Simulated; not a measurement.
Records of electronic-structure calculations.

```
How settings change the result for bare Al-Cu alloy nanowire along [110] (26 ato
1.0
    17.10000    0.00000    0.00000
     0.00000   14.72756    0.00000
     0.00000    0.00000    5.16237
Cu Al
13 13
Direct
  0.36794 0.32408 0.22542
  0.44153 0.44370 0.47745
  0.44188 0.44267 0.97323
  0.32018 0.48698 0.22007
  0.43455 0.59815 0.22985
  0.31454 0.48612 0.72013
  0.30528 0.63631 0.46662
  0.49119 0.27095 0.97373
  0.48511 0.27224 0.48182
  0.56576 0.39380 0.72830
  0.42582 0.75078 0.99040
  0.69096 0.45187 0.97254
  0.69158 0.60505 0.22481
  0.35966 0.32007 0.72878
  0.43236 0.59865 0.72755
  0.30130 0.64349 0.97210
  0.56599 0.39261 0.22890
  0.56439 0.55435 0.98009
  0.56041 0.71849 0.23950
  0.56795 0.55151 0.48265
  0.56266 0.72173 0.73735
  0.41679 0.75921 0.48643
  0.65510 0.27392 0.97558
  0.63679 0.25515 0.47986
  0.70055 0.43675 0.47622
  0.69971 0.61135 0.72392
# method: Kohn-Sham DFT, PBE, PAW (set soft_2), plane waves (and 2 further levels or steps)
# program: unnamed code
# settings of one run: cutoff 420 eV, 1×1×4 k-mesh, Fermi-Dirac occupations, smearing width 0.1 eV, threads 4, repeats 1×1×1
# cost: 5 runs, 4.7 min in all on 4 threads of Arm Neoverse V1, shared host (the runs of this entry)
# notes: The program’s warnings: xc potential rough in thin density. At 26 atoms the run with support functions medium takes roughly 2.0 times the time of plane waves (whose run also made extra analyses, so the like-for-like ratio is larger), in 14 SCF cycles against 11. 12 levels are partly filled, by over 2 % (on the run’s k-points), as in a metal. The host structure and its lattice constant were typed by rule, without a check against the phase diagram. Beside vacuum, support functions can miss their usual error bounds without a warning.
# free energy per atom: -3580.9924 eV/atom
# r.m.s. force component: 0.2179 eV/Å
# wall time of the 5 DFT runs: 4.7 min
```

[Logs are printed without paths, hosts, clocks, repeated set-up lines and the standing remarks that a program may print on its own settings, such as how far it seeks lower states.]

[Hosts, paths, dates, database ids (printed as entryN), source tags and the programs' standing remarks are cut or masked in the printed files.]
